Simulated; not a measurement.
Records of electronic-structure calculations. Some values are withheld and marked by numbers in brackets.

### The MXene Ti3C2: bands and core levels

The cell holds 5 atoms: 3 Ti and 2 C. Cell: a = 3.098 Å, b = 3.098 Å, c = 19.800 Å, α = 90.0°, β = 90.0°, γ = 120.0°. It derives from Ti3C2. How the cell was made: MXene sheet; termination: bare; lattice typed at the start.; then relaxed. Regions: L1, 1 atom (1 Ti); L2, 1 atom (1 C); L3, 1 atom (1 Ti); in, 1 atom (1 C); rest, 1 atom (1 Ti). Vacuum lies along c.

- method: DFT, PBE, plane-wave PAW, default files, scalar-relativistic
- program: unnamed code
- settings of one run: cutoff 420 eV, 18×18×1 k-mesh, Fermi-Dirac occupations, smearing width 0.05 eV, photon energies (21.2, 100, 150, 1486.7, 9251.7) eV, gaussian fwhm 0.15 eV, lorentzian fwhm at zero 0.05 eV, lorentzian slope 0.08 eV per eV, sample temperature 77 K, light linear, analyser angle 54.7 deg from the beam (unpolarised) or the polarisation (linear), emission gaussian fwhm 0.8 eV, DOS method Gaussian, spectral half width 0.2 eV, supercell matrix ([1, 0, 0], [0, 1, 0], [0, 0, 1]), primitive lattice ([3.098327, 0.0, 0.0], [-1.549163, 2.683229, 0.0], [0.0, 0.0, 19.8]) Å, paw
- cost: 5 runs, 11 min in all on 4 threads of Arm Neoverse V2, shared host (the runs of this entry)
- notes: The program’s warnings: xc potential rough in thin density.
- work function: [1]
- Ti 3d centre of the filled part above −10 eV, from the plotted curve, layer 1: -2.21 eV
- Ti 3d centre of the filled part above −10 eV, from the plotted curve, layer 3: -2.69 eV

Q: Give the missing entries.

[1] work function (Ti3C2): 4.43 eV. The Fermi level of the MXene Ti3C2 lies 4.43 eV below the vacuum.

[Hosts, paths, dates, database ids (printed as entryN), source tags and the programs' standing remarks are cut or masked in the printed files.]

[Maps of the electrostatic potential energy from the program leave out the sawtooth potential of an applied field or a dipole correction, so their vacuum need not be flat; work functions include it.]
